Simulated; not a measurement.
# Simulated STM of Os(0001)-(√3×√3)R30°-O, hcp site, part 3 of 3

What would an STM show on Os(0001)-(√3×√3)R30°-O, hcp site at several biases?

Plane-wave DFT, PBE, built-in PAW (the session's first sound run).

So far, work function, upper face (eV): step 2 (relaxing the slab) 5.65; step 3 (images and spectra) 5.66.

## (4) Another functional: hamiltonian.xc = "lda"

This step: plane-wave DFT, LDA, built-in PAW; Tersoff-Hamann images, but for the change named below.

The geometry is kept and the functional is LDA; other changes against the main runs: but for the change named below files.

input.yaml

```yaml
crystal:
  lattice:
    - [4.7458192127, 0.0, 0.0]
    - [2.3729096064, 4.11, 0.0]
    - [0.0, 0.0, 24.9332504132]
  atoms:
    - { symbol: Os, position: [0.0, 0.3333333333, 0.3409102247] }
    - { symbol: Os, position: [0.3333333333, 0.6666666667, 0.3409102247] }
    - { symbol: Os, position: [0.6666666667, 0.0, 0.3409102247] }
    - { symbol: Os, position: [-1.7e-09, 0.0, 0.4276710747] }
    - { symbol: Os, position: [0.333333335, 0.3333333317, 0.4276710747] }
    - { symbol: Os, position: [0.6666666667, 0.6666666683, 0.4276710747] }
    - { symbol: Os, position: [0.0, 0.3333333333, 0.5158178712] }
    - { symbol: Os, position: [0.3333333333, 0.6666666667, 0.5158178712] }
    - { symbol: Os, position: [0.6666666667, 0.0, 0.5131542078] }
    - { symbol: Os, position: [-0.0008701964, 0.0, 0.6008274605] }
    - { symbol: Os, position: [0.3342035297, 0.3324631369, 0.6008274605] }
    - { symbol: Os, position: [0.6666666667, 0.6675368631, 0.6008274605] }
    - { symbol: O, position: [0.6666666667, 1.0, 0.6537092629] }
kpoints:
  mp_grid: { grid: [18, 18, 1] }
hamiltonian:
  xc: lda
scf:
  occupations: { method: fermi_dirac, width: 0.05 }
  convergence: { dr2_threshold: 1.0e-09 }
  n_extra_bands: 26
efield:
  axis: 3
  dipole_correction: true
  ramp_position: 0.97
  ramp_width: 0.06
output:
  band_densities: [{ e_range: [-0.5, 0] }, { e_range: [0, 0.5] }]
  write_potential: true
  write_density: true
  volumetric_format: npy
```

Command:

```sh
$ dft run input.yaml --threads 4 --pin off --max-ram 12288MiB --backend cpu --events-out ev --progress --plain --runs-dir out
```

Numbers of over 12 decimals in the logs are rounded to 6 here.

The log of the run:

```text
[...]
Crystal: 13 atoms, lattice volume = 486.331 Å³
Basis set: ecut = 420 eV, 9461 PW (Γ)
Bands: 125, of which v1, the nominal top of the filled ones, is band 99 counted from 1 (98 counted from 0)
Symmetry: 6 space group operations
[...]
k-points: 37 of 324 (time reversal used)
[...]
SCF iter   1: F=—  HF=-133968.268528 eV  |F-HF|=—  |Δ(HF+E_count)|=         —  Δρ=9.02e-3  dr2=1.01e0  ethr=1.77e-3  p=-0.026 e·Å  D=-9.66e-3 V/Å  ΔV_dip=0.24 eV  dr2_dipole=3.03e-2  V_vac-E_F(+/−)=5.97/5.73 eV  ⟨swp⟩=8.5  Hψ=21895  notcnv=0  defer=232
[...]
SCF iter  10: F=-133968.223833 eV  HF=-133968.223833 eV  |F-HF|=7.68e-9  |Δ(HF+E_count)|=   1.05e-8  Δρ=3.27e-7  dr2=9.76e-10  ethr=1.00e-12  p=-0.033 e·Å  D=-1.22e-2 V/Å  ΔV_dip=0.30 eV  dr2_dipole=1.69e-11  V_vac-E_F(+/−)=6.03/5.73 eV  ⟨swp⟩=16.8  Hψ=17750  notcnv=0
SCF 1 converged in 10 iterations: F = -133968.223833 eV  dr2 = 9.76e-10
[...]
SCF converged after 10 iterations
Free energy (F): -133968.223833 eV
[...]
Internal energy: -133968.137057 eV  (E = F + TS)
E sigma→0 (E₀):  -133968.180445 eV
Entropy (-TS):   -0.086776 eV (-6.675 meV/atom)
Fermi energy:    5.251808 eV
Dipole field:    D = -0.012222 V/Å  (p = -0.032849 e·Å, saw-weighted, corrected)
Work function:   Φ+ = 6.0349 eV   Φ− = 5.7302 eV
[...]
--- Band table (eV; the first three rows and the last of 37) ---
  k-point 0: bands = [... 95 lower, 4.3861, 4.8341, 4.8341, 4.8351, 5.5936, 5.6394, 5.6394, 6.0873, ... 22 higher]
  k-point 1: bands = [... 95 lower, 4.3770, 4.7655, 4.8352, 4.8737, 5.3484, 5.6303, 5.7272, 6.0685, ... 22 higher]
  k-point 2: bands = [... 95 lower, 4.3461, 4.6946, 4.8280, 4.9010, 5.0118, 5.6080, 5.7814, 5.9859, ... 22 higher]
  k-point 36: bands = [... 95 lower, 5.0748, 5.5591, 5.5700, 5.5700, 5.6865, 5.6865, 5.7390, 5.7477, ... 22 higher]
--- Band densities, each state counted as filled ---
  window                                       electrons  max residual (eV)  cut levels
  e_range: [-0.5, 0]                            6.277778             4.8e-6           0
  e_range: [0, 0.5]                             4.734568             1.3e-4           0
```

Elapsed: 50 s, on 4 threads of AMD EPYC 9R14 (Zen 4), shared host; peak memory 3 GiB; 3.2 min of CPU time.

Numbers from this step:

- energy at zero smearing: -133968.1804 eV
- work function, upper face: 6.035 eV
- work function, lower face: 5.730 eV
- dipole along the normal: -0.03285 e·Å
- decay constant at -0.5 V: 1.458 Å⁻¹
- decay constant at +0.5 V: 1.514 Å⁻¹
- step between the vacuum levels: 0.3047 eV

Tip height over the top atom over a1 and a2. Constant current at the density 7.113e-07 e/Å^3, sample bias -0.5 V.

Ten even steps from '_' (3.42 Å) to '@' (3.57 Å):
```
==**%%%%##++::____..::--::....::
--++##%%%%##==::......::::..__..
::==##%%@@%%##++--::......______
..==**%%@@@@%%##++==--::..______
::==**%%@@@@@@@@##**++==--::....
--++**%%@@@@@@@@@@%%##**++==----
++**##%%%%@@@@@@%%%%%%%%##****++
####%%%%%%%%%%######%%%%%%%%%%##
@@%%%%%%%%##****++++**##%%%%@@@@
@@@@@@%%##**++==------++**%%@@@@
@@@@@@##**++==--::....::==**%%@@
@@@@%%##++==--::..______..==**%%
%%@@%%##++--::......______::==##
##%%%%##==::......::::..__..--++
**%%%%##++::____..::--::....::==
++##%%%%**--..____::----::....--
```
Columns: a1 from 0 to 0.938; rows upwards: a2 from 0 to 0.938.

Tip height over the top atom over a1 and a2. Constant current at the density 3.832e-07 e/Å^3, sample bias +0.5 V.

Ten even steps from '0' (3.461 Å) to '9' (3.535 Å):
```
7776410136898766
5676532135787654
2456543345676532
0245555556665310
0134555567776410
0134555567887521
2245665556787642
4456765444567654
5567876422245665
5567887521013455
5556777641001345
5555566653100245
6543345676532245
7653213578765456
7764101368987667
7875200147999767
```
Columns: a1 from 0 to 0.938; rows upwards: a2 from 0 to 0.938.

The work function comes to 6.03 eV, +0.37 eV from the first level.

## (5) Another functional: hamiltonian.xc = "rpbe"

This step: plane-wave DFT, RPBE, built-in PAW; Tersoff-Hamann images, but for the change named below.

The geometry is kept and the functional is RPBE; other changes against the main runs: but for the change named below files.

Changes to input.yaml since step 4:

```diff
@@ -22,3 +22,3 @@
 hamiltonian:
-  xc: lda
+  xc: rpbe
 scf:
```

The log of the run:

```text
[...]
Crystal: 13 atoms, lattice volume = 486.331 Å³
Basis set: ecut = 420 eV, 9461 PW (Γ)
Bands: 125, of which v1, the nominal top of the filled ones, is band 99 counted from 1 (98 counted from 0)
Symmetry: 6 space group operations
[...]
k-points: 37 of 324 (time reversal used)
[...]
SCF iter   1: F=—  HF=-137334.860390 eV  |F-HF|=—  |Δ(HF+E_count)|=         —  Δρ=7.13e-3  dr2=6.59e-1  ethr=1.77e-3  p=-0.026 e·Å  D=-9.66e-3 V/Å  ΔV_dip=0.24 eV  dr2_dipole=2.59e-2  V_vac-E_F(+/−)=5.53/5.29 eV  ⟨swp⟩=8.4  Hψ=21658  notcnv=0  defer=239
[...]
SCF iter  11: F=-137334.873941 eV  HF=-137334.873941 eV  |F-HF|=5.82e-11  |Δ(HF+E_count)|=   2.50e-9  Δρ=1.92e-7  dr2=2.39e-10  ethr=1.00e-12  p=-0.029 e·Å  D=-1.08e-2 V/Å  ΔV_dip=0.27 eV  dr2_dipole=3.89e-14  V_vac-E_F(+/−)=5.51/5.25 eV  ⟨swp⟩=15.9  Hψ=16512  notcnv=0
SCF 1 converged in 11 iterations: F = -137334.873941 eV  dr2 = 2.39e-10
[...]
SCF converged after 11 iterations
Free energy (F): -137334.873941 eV
[...]
Internal energy: -137334.787658 eV  (E = F + TS)
E sigma→0 (E₀):  -137334.830800 eV
Entropy (-TS):   -0.086282 eV (-6.637 meV/atom)
Fermi energy:    5.732934 eV
Dipole field:    D = -0.010759 V/Å  (p = -0.028917 e·Å, saw-weighted, corrected)
Work function:   Φ+ = 5.5149 eV   Φ− = 5.2467 eV
[...]
--- Band table (eV; the first three rows and the last of 37) ---
  k-point 0: bands = [... 95 lower, 4.8683, 5.3096, 5.3169, 5.3169, 6.0411, 6.1207, 6.1207, 6.5710, ... 22 higher]
  k-point 1: bands = [... 95 lower, 4.8594, 5.2428, 5.3175, 5.3554, 5.8036, 6.1118, 6.2058, 6.5537, ... 22 higher]
  k-point 2: bands = [... 95 lower, 4.8289, 5.1731, 5.3078, 5.3841, 5.4735, 6.0899, 6.2634, 6.4787, ... 22 higher]
  k-point 36: bands = [... 95 lower, 5.5551, 6.0488, 6.0592, 6.0592, 6.1791, 6.1791, 6.2241, 6.2363, ... 22 higher]
--- Band densities, each state counted as filled ---
  window                                       electrons  max residual (eV)  cut levels
  e_range: [-0.5, 0]                            6.240741             3.2e-6           0
  e_range: [0, 0.5]                             4.759259             6.7e-5           0
```

Elapsed: 51 s, on 4 threads; peak memory 3.1 GiB; 3.4 min of CPU time.

Numbers from this step:

| Quantity | Value |
| --- | --- |
| energy at zero smearing | -137334.8308 eV |
| work function, upper face | 5.515 eV |
| work function, lower face | 5.247 eV |
| dipole along the normal | -0.02892 e·Å |
| decay constant at -0.5 V | 1.396 Å⁻¹ |
| decay constant at +0.5 V | 1.459 Å⁻¹ |
| step between the vacuum levels | 0.2683 eV |

Tip height over the top atom over a1 and a2. Constant current at the density 9.853e-07 e/Å^3, sample bias -0.5 V.

Ten even steps from '_' (3.42 Å) to '@' (3.57 Å):
```
==**%%%%##++::______..::::....::
--++##%%%%##++::..__......____..
::==##%%@@%%##++--::......______
::==**%%@@@@%%##++==--::..______
::==**%%@@@@@@@@##**++==--::....
==++**%%@@@@@@@@@@%%##**++==----
++**##%%%%@@@@@@%%%%%%%%##****++
####%%%%%%%%%%######%%%%%%%%%%##
@@%%%%%%%%##****++++**##%%%%@@@@
@@@@@@%%##**++==----==++**%%@@@@
@@@@@@##**++==--::....::==**%%@@
@@@@%%##++==--::..______::==**%%
%%@@%%##++--::......______::==##
##%%%%##++::..__......____..--++
**%%%%##++::______..::::....::==
++##%%##**--..____..::::::....--
```
Columns: a1 from 0 to 0.938; rows upwards: a2 from 0 to 0.938.

Tip height over the top atom over a1 and a2. Constant current at the density 5.287e-07 e/Å^3, sample bias +0.5 V.

Values in Å, 16 rows by 16 columns:
```
3.513 3.519 3.519 3.510 3.494 3.476 3.466 3.470 3.486 3.506 3.521 3.526 3.522 3.514 3.507 3.507
3.500 3.509 3.515 3.512 3.502 3.488 3.477 3.476 3.485 3.499 3.512 3.518 3.515 3.506 3.497 3.495
3.483 3.494 3.504 3.508 3.506 3.498 3.491 3.488 3.492 3.501 3.509 3.511 3.506 3.495 3.484 3.479
3.469 3.479 3.492 3.501 3.504 3.502 3.500 3.499 3.503 3.508 3.512 3.511 3.503 3.490 3.475 3.467
3.463 3.472 3.485 3.496 3.502 3.503 3.503 3.505 3.510 3.515 3.518 3.516 3.507 3.492 3.476 3.464
3.468 3.474 3.485 3.496 3.502 3.503 3.503 3.504 3.509 3.516 3.522 3.522 3.515 3.501 3.485 3.472
3.480 3.484 3.493 3.502 3.507 3.506 3.503 3.500 3.502 3.509 3.517 3.521 3.519 3.510 3.497 3.485
3.492 3.495 3.503 3.511 3.515 3.512 3.505 3.496 3.492 3.495 3.503 3.511 3.515 3.512 3.505 3.496
3.500 3.502 3.509 3.517 3.521 3.519 3.510 3.497 3.485 3.480 3.484 3.493 3.502 3.507 3.506 3.503
3.503 3.504 3.509 3.516 3.522 3.522 3.515 3.501 3.485 3.472 3.468 3.474 3.485 3.496 3.502 3.503
3.503 3.503 3.505 3.510 3.515 3.518 3.516 3.507 3.492 3.476 3.464 3.463 3.472 3.485 3.496 3.502
3.504 3.502 3.500 3.499 3.503 3.508 3.512 3.511 3.503 3.490 3.475 3.467 3.469 3.479 3.492 3.501
3.508 3.506 3.498 3.491 3.488 3.492 3.501 3.509 3.511 3.506 3.495 3.484 3.479 3.483 3.494 3.504
3.515 3.512 3.502 3.488 3.477 3.476 3.485 3.499 3.512 3.518 3.515 3.506 3.497 3.495 3.500 3.509
3.519 3.519 3.510 3.494 3.476 3.466 3.470 3.486 3.506 3.521 3.526 3.522 3.514 3.507 3.507 3.513
3.520 3.523 3.517 3.503 3.483 3.466 3.462 3.474 3.495 3.515 3.527 3.529 3.523 3.514 3.510 3.513
```
Columns: a1 from 0 to 0.938; rows upwards: a2 from 0 to 0.938.

The work function comes to 5.51 eV, -0.15 eV from the first level.

## (6) A changed input

This step: plane-wave DFT, PBE, built-in PAW; Tersoff-Hamann images.

A run with a changed input: it repeats the earlier run that gave the images with kpoints.mp_grid.grid from [18, 18, 1] to [4, 4, 1]; its output block differs too.

Changes to input.yaml since step 5:

```diff
@@ -20,5 +20,5 @@
 kpoints:
-  mp_grid: { grid: [18, 18, 1] }
+  mp_grid: { grid: [4, 4, 1] }
 hamiltonian:
-  xc: rpbe
+  xc: pbe
 scf:
```

The log of the run:

```text
[...]
Crystal: 13 atoms, lattice volume = 486.331 Å³
Basis set: ecut = 420 eV, 9461 PW (Γ)
Bands: 125, of which v1, the nominal top of the filled ones, is band 99 counted from 1 (98 counted from 0)
Symmetry: 6 space group operations
[...]
k-points: 4 of 16 (time reversal used)
[...]
SCF iter   1: F=—  HF=-137174.754845 eV  |F-HF|=—  |Δ(HF+E_count)|=         —  Δρ=7.32e-3  dr2=3.95e-1  ethr=1.77e-3  p=-0.026 e·Å  D=-9.66e-3 V/Å  ΔV_dip=0.24 eV  dr2_dipole=1.71e-3  V_vac-E_F(+/−)=5.57/5.33 eV  ⟨swp⟩=8.2  Hψ=2338  notcnv=0  defer=20
[...]
SCF iter  10: F=-137174.765738 eV  HF=-137174.765738 eV  |F-HF|=2.33e-10  |Δ(HF+E_count)|=   4.89e-9  Δρ=2.68e-7  dr2=2.95e-10  ethr=1.00e-12  p=-0.037 e·Å  D=-1.38e-2 V/Å  ΔV_dip=0.34 eV  dr2_dipole=7.58e-11  V_vac-E_F(+/−)=5.62/5.28 eV  ⟨swp⟩=14.5  Hψ=1798  notcnv=0
SCF 1 converged in 10 iterations: F = -137174.765738 eV  dr2 = 2.95e-10
[...]
SCF converged after 10 iterations
Free energy (F): -137174.765738 eV
[...]
Internal energy: -137174.684546 eV  (E = F + TS)
E sigma→0 (E₀):  -137174.725142 eV
Entropy (-TS):   -0.081192 eV (-6.246 meV/atom)
Fermi energy:    5.669940 eV
Dipole field:    D = -0.013799 V/Å  (p = -0.037087 e·Å, saw-weighted, corrected)
Work function:   Φ+ = 5.6243 eV   Φ− = 5.2803 eV
[...]
--- Band table (eV) ---
  k-point 0: bands = [... 95 lower, 4.7699, 5.1856, 5.2127, 5.2127, 5.9288, 6.0285, 6.0285, 6.4783, ... 22 higher]
  k-point 1: bands = [... 95 lower, 4.6410, 4.9686, 5.0846, 5.2537, 5.4974, 5.8412, 5.9496, 6.2139, ... 22 higher]
  k-point 2: bands = [... 95 lower, 5.1745, 5.4222, 5.6187, 5.8843, 5.9612, 6.3169, 6.4604, 6.5577, ... 22 higher]
  k-point 3: bands = [... 95 lower, 5.0258, 5.4916, 5.5612, 5.6428, 5.7719, 5.9492, 6.1434, 6.1698, ... 22 higher]
--- Band densities, each state counted as filled ---
  window                                       electrons  max residual (eV)  cut levels
  e_range: [-0.5, 0]                            5.250000             2.5e-6           0
  e_range: [0, 0.5]                             5.625000             6.7e-5           0
```

Wall time 5.9 s (4 threads); peak memory 1.3 GiB; 18 s of CPU time.

```csv
quantity,this run,earlier run,difference
"work function, upper face (eV)",5.624,5.664,-0.040
"work function, lower face (eV)",5.280,5.395,-0.12
dipole along the normal (e·Å),-0.03709,-0.02898,-0.0081
decay constant at -0.5 V (Å⁻¹),1.440,1.417,0.023
"corrugation at -0.5 V, setpoint from 3.5 Å (Å)",0.2491,0.1509,0.098
decay constant at +0.5 V (Å⁻¹),1.468,1.475,-0.0068
"corrugation at +0.5 V, setpoint from 3.5 Å (Å)",0.2409,0.06512,0.18
```

What moves beyond 0.01 in its unit (for the dipole 0.5 % and 5e-5 e·Å, for corrugations under 0.1 Å a tenth of their size): dipole along the normal (-0.0081 e·Å), corrugation at +0.5 V, setpoint from 3.5 Å (+0.176 Å), work function, lower face (-0.115 eV), corrugation at -0.5 V, setpoint from 3.5 Å (+0.0981 Å) and work function, upper face (-0.0399 eV), among others.

The change shows in the results, which are not taken further.

## (7) Varying the input

Another changed input: it repeats the earlier run that gave the images with scf.occupations.width from 0.05 removed and scf.occupations.method from fermi_dirac to tetrahedron; its output block differs too.

Changes to input.yaml since step 6:

```diff
@@ -20,3 +20,3 @@
 kpoints:
-  mp_grid: { grid: [4, 4, 1] }
+  mp_grid: { grid: [18, 18, 1] }
 hamiltonian:
@@ -24,3 +24,3 @@
 scf:
-  occupations: { method: fermi_dirac, width: 0.05 }
+  occupations: { method: tetrahedron }
   convergence: { dr2_threshold: 1.0e-09 }
```

The log of the run:

```text
[...]
Crystal: 13 atoms, lattice volume = 486.331 Å³
Basis set: ecut = 420 eV, 9461 PW (Γ)
Bands: 125, of which v1, the nominal top of the filled ones, is band 99 counted from 1 (98 counted from 0)
Symmetry: 6 space group operations
[...]
k-points: 37 of 324 (time reversal used)
[...]
SCF iter   1: F=—  HF=-137174.598480 eV  |F-HF|=—  |Δ(HF+E_count)|=         —  Δρ=7.13e-3  dr2=6.25e-1  ethr=1.77e-3  p=-0.026 e·Å  D=-9.66e-3 V/Å  ΔV_dip=0.24 eV  dr2_dipole=2.56e-2  V_vac-E_F(+/−)=5.61/5.37 eV  ⟨swp⟩=9.1  Hψ=20984  notcnv=0  defer=409
[...]
SCF iter  22: F=-137174.608433 eV  HF=-137174.608433 eV  |F-HF|=3.49e-10  |Δ(HF+E_count)|=   2.26e-8  Δρ=1.83e-7  dr2=4.11e-10  ethr=1.00e-12  p=-0.028 e·Å  D=-1.06e-2 V/Å  ΔV_dip=0.26 eV  dr2_dipole=1.58e-11  V_vac-E_F(+/−)=5.67/5.41 eV  ⟨swp⟩=1.0  Hψ=9890  notcnv=0
SCF 1 converged in 22 iterations: F = -137174.608433 eV  dr2 = 4.11e-10
[...]
SCF converged after 22 iterations
Stability not checked: this state was not tested for a lower state beside it, because cold or Methfessel-Paxton smearing, or corrected tetrahedra, fill the levels in a way that the test cannot read (fill_not_monotonic; see scf.lower_state_search)
Free energy (F): -137174.608433 eV
[...]
Internal energy: -137174.608437 eV  (E = F + TS)
E sigma→0 (E₀):  -137174.608433 eV
Entropy (-TS):   0.000004 eV (0.000 meV/atom)
Fermi energy:    5.598465 eV
Dipole field:    D = -0.010585 V/Å  (p = -0.028449 e·Å, saw-weighted, corrected)
Work function:   Φ+ = 5.6733 eV   Φ− = 5.4094 eV
[...]
--- Band table (eV; the first three rows and the last of 37) ---
  k-point 0: bands = [... 95 lower, 4.7428, 5.1768, 5.1908, 5.1908, 5.9146, 5.9961, 5.9961, 6.4456, ... 22 higher]
  k-point 1: bands = [... 95 lower, 4.7338, 5.1130, 5.1916, 5.2268, 5.6784, 5.9871, 6.0798, 6.4281, ... 22 higher]
  k-point 2: bands = [... 95 lower, 4.7028, 5.0439, 5.1817, 5.2564, 5.3482, 5.9650, 6.1372, 6.3517, ... 22 higher]
  k-point 36: bands = [... 95 lower, 5.4292, 5.9202, 5.9309, 5.9309, 6.0490, 6.0490, 6.0964, 6.1076, ... 22 higher]
--- Band densities, each state counted as filled ---
  window                                       electrons  max residual (eV)  cut levels
  e_range: [-0.5, 0]                            6.277778             2.5e-6           0
  e_range: [0, 0.5]                             4.722222             2.4e-6           0
```

Run time: 61 s. Hardware: 4 threads; peak memory 3.1 GiB; 4 min of CPU time.

This step gave:

```
work function, upper face      : 5.673 eV
work function, lower face      : 5.409 eV
dipole along the normal        : -0.02845 e·Å
decay constant at -0.5 V       : 1.413 Å⁻¹
decay constant at +0.5 V       : 1.478 Å⁻¹
step between the vacuum levels : 0.2639 eV
```

Tip height over the top atom over a1 and a2. Constant current at the density 8.831e-07 e/Å^3, sample bias -0.5 V.

Ten even steps from '0' (3.42 Å) to '9' (3.57 Å):
```
4688752000122112
3578875210111001
2478987532111000
2468998764321000
2468999986543211
3568999998765433
5678999988887665
7788888777888887
9888876655678999
9998765433356899
9998654321124689
9987643210002468
8987532111000247
7887521011100135
6887520001221124
5788631001222113
```
Columns: a1 from 0 to 0.938; rows upwards: a2 from 0 to 0.938.

Tip height over the top atom over a1 and a2. Constant current at the density 4.684e-07 e/Å^3, sample bias +0.5 V.

Ten even steps from '0' (3.458 Å) to '9' (3.527 Å):
```
7998531025777656
5788753234666544
3578765445665322
1357776667765310
0246777788886410
1246777789998631
3457887778999764
5678987656789876
7789997643457887
7789998631124677
7778888641002467
7766677653101357
8765445665322357
8875323466654457
9985310257776567
9997410136787667
```
Columns: a1 from 0 to 0.938; rows upwards: a2 from 0 to 0.938.

```csv
quantity,this run,earlier run,difference
"work function, upper face (eV)",5.673,5.664,0.0091
"work function, lower face (eV)",5.409,5.395,0.014
dipole along the normal (e·Å),-0.02845,-0.02898,5.3e-4
decay constant at -0.5 V (Å⁻¹),1.413,1.417,-0.0036
"corrugation at -0.5 V, setpoint from 3.5 Å (Å)",0.1545,0.1509,0.0036
decay constant at +0.5 V (Å⁻¹),1.478,1.475,0.0029
"corrugation at +0.5 V, setpoint from 3.5 Å (Å)",0.06851,0.06512,0.0034
```

What moves beyond 0.01 in its unit (for the dipole 0.5 % and 5e-5 e·Å, for corrugations under 0.1 Å a tenth of their size): dipole along the normal (+0.000535 e·Å) and work function, lower face (+0.0141 eV).

## (8) Summary of results

| Item | Value |
| --- | --- |
| work function | 5.66 eV |
| filled states, sample bias -0.1 V, setpoint the mean density at 3.5 Å | corrugation 0.13 Å, highest over O |
| filled states, sample bias -0.5 V, setpoint the mean density at 3.5 Å | corrugation 0.15 Å, highest 1.6 Å off the nearest upper atom (Os) |
| filled states, sample bias -1 V, setpoint the mean density at 3.5 Å | corrugation 0.11 Å, highest 1.6 Å off the nearest upper atom (Os) |
| empty states, sample bias +0.1 V, setpoint the mean density at 3.5 Å | corrugation 0.18 Å, highest 1.6 Å off the nearest upper atom (Os) |
| empty states, sample bias +0.5 V, setpoint the mean density at 3.5 Å | corrugation 0.065 Å, highest over O |
| empty states, sample bias +1 V, setpoint the mean density at 3.5 Å | corrugation 0.19 Å, highest over O |

The bright spots lie over O or, by bias and height, over a site between the upper atoms in the filled states and over a site between the upper atoms or, by bias and height, over O in the empty states, with corrugations from 0.065 to 0.19 Å. Between 3 and 5 Å the density falls as exp(−2κz) with κ from 1.37 to 1.48 Å⁻¹, so the current drops by a factor of 15 to 19 per ångström. Windows of 0.1 eV or less hold few states of the mesh, so their images are sensitive to sampling. The Tersoff-Hamann model takes an s-wave tip and leaves out forces between tip and sample. The in-plane cell was held at the value typed in, not relaxed. Spin-orbit coupling is left out, which matters for the bands of elements this heavy.

[Logs are printed without paths, hosts, clocks, repeated set-up lines and the standing remarks that a program may print on its own settings, such as how far it seeks lower states.]

[Hosts, paths, dates, database ids (printed as entryN), source tags and the programs' standing remarks are cut or masked in the printed files.]
